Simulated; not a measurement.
## SrZrO3 (model cell, started as cubic perovskite with Zr in the octahedra), mode at q = (-0.5, -0.5, -0.5) of 182.7i cm⁻¹, pattern of space group no. 74: energy from the parent against largest atomic shift, fitted and tested on a withheld row

System: SrZrO3 (model cell, started as cubic perovskite with Zr in the octahedra), mode at q = (-0.5, -0.5, -0.5) of 182.7i cm⁻¹, pattern of space group no. 74, 2 Sr, 2 Zr and 6 O in the cell. Cell as run: a = 5.840, b = 5.840, c = 5.840 Å, angles 90.0, 60.0, 60.0°, 10 atoms. From the study “What SrZrO3 (model cell, started as cubic perovskite with Zr in the octahedra) distorts into”.

Method: DFT PBEsol, scalar-relativistic, plane waves, PAW; PAW set soft_1. Settings shared by all rows: cutoff 420 eV. Each path keeps the symmetry of its pattern, so a lower phase may lie along a pattern not tried. The starting cell was built on a prototype and not taken from a measurement, so the phase need not exist.

The table, with one value held back:

| largest atomic shift (Å) | energy from the parent (meV/atom) |
| --- | --- |
| 0 | 0.00 |
| 0.04 | -0.63 |
| 0.08 | -2.48 |
| 0.14 | -7.33 |
| 0.22 | -16.77 |
| 0.32 | -30.39 |
| 0.45 | ? |
| 0.6 | -28.81 |

Fit the rows given and predict the energy from the parent at largest atomic shift = 0.45 Å.

**Law.** Measured from the parent, where it is zero, the energy is expanded in even powers of the amplitude, as for a mode whose two signs are alike. In symbols, E = c2 u² + c4 u⁴ + c6 u⁶, with energy from the parent in meV/atom.

**Fit.** Least squares on 6 rows gives c2 = -392.534, c4 = 961.927 and c6 = -260.703.

```
largest atomic shift (Å)  computed      fit  computed − fit
                    0.04     -0.63   -0.626          -0.004
                    0.08     -2.48   -2.473          -0.007
                    0.14     -7.33   -7.326          -0.004
                    0.22    -16.77  -16.775           0.005
                    0.32    -30.39  -30.389          -0.001
                     0.6    -28.81  -28.810           0.000
```

The quadratic term is negative, so the parent is unstable along this mode; the fit's minimum lies at u = 0.474 Å, 42.6 meV/atom down.

**Prediction.** At largest atomic shift = 0.45 Å the law predicts -42.208 meV/atom. The computed value is -42.39 meV/atom, 0.182 below the prediction (0.4 % of it). The row lies between fitted rows, so this is an interpolation. The miss is 43 times the rms residual of the fit, 0.004.

Wall times in the study that this comes from, which may hold more runs than are used here (PBEsol, SrZrO3, cutoff 420 eV), all on 4 threads of Arm Neoverse V1, shared host:

| run | atoms | k-mesh | q-mesh | runs | wall time |
| --- | --- | --- | --- | --- | --- |
| SCF | 5 | 4×4×4 | – | 1 | 1.2 s |
| cell relaxation | 5 | 6×6×6 | – | 1 | 1.9 s |
| cell relaxation | 5 | 8×8×8 | – | 1 | 4 s |
| DFPT phonons | 5 | 8×8×8 | – | 1 | 57 s |
| DFPT phonons | 5 | 8×8×8 | 4×4×4 | 1 | 12 min |
| SCF | 10 | 6×6×6 | – | 24 | 2.2 to 6.6 s each |
| cell relaxation | 10 | 6×6×6 | – | 4 | 8.8 to 32 s each |
| DFPT phonons | 10 | 6×6×6 | – | 2 | 5 to 5.9 min each |

[Logs are printed without paths, hosts, clocks, repeated set-up lines and the standing remarks that a program may print on its own settings, such as how far it seeks lower states.]

[Hosts, paths, dates, database ids (printed as entryN), source tags and the programs' standing remarks are cut or masked in the printed files.]
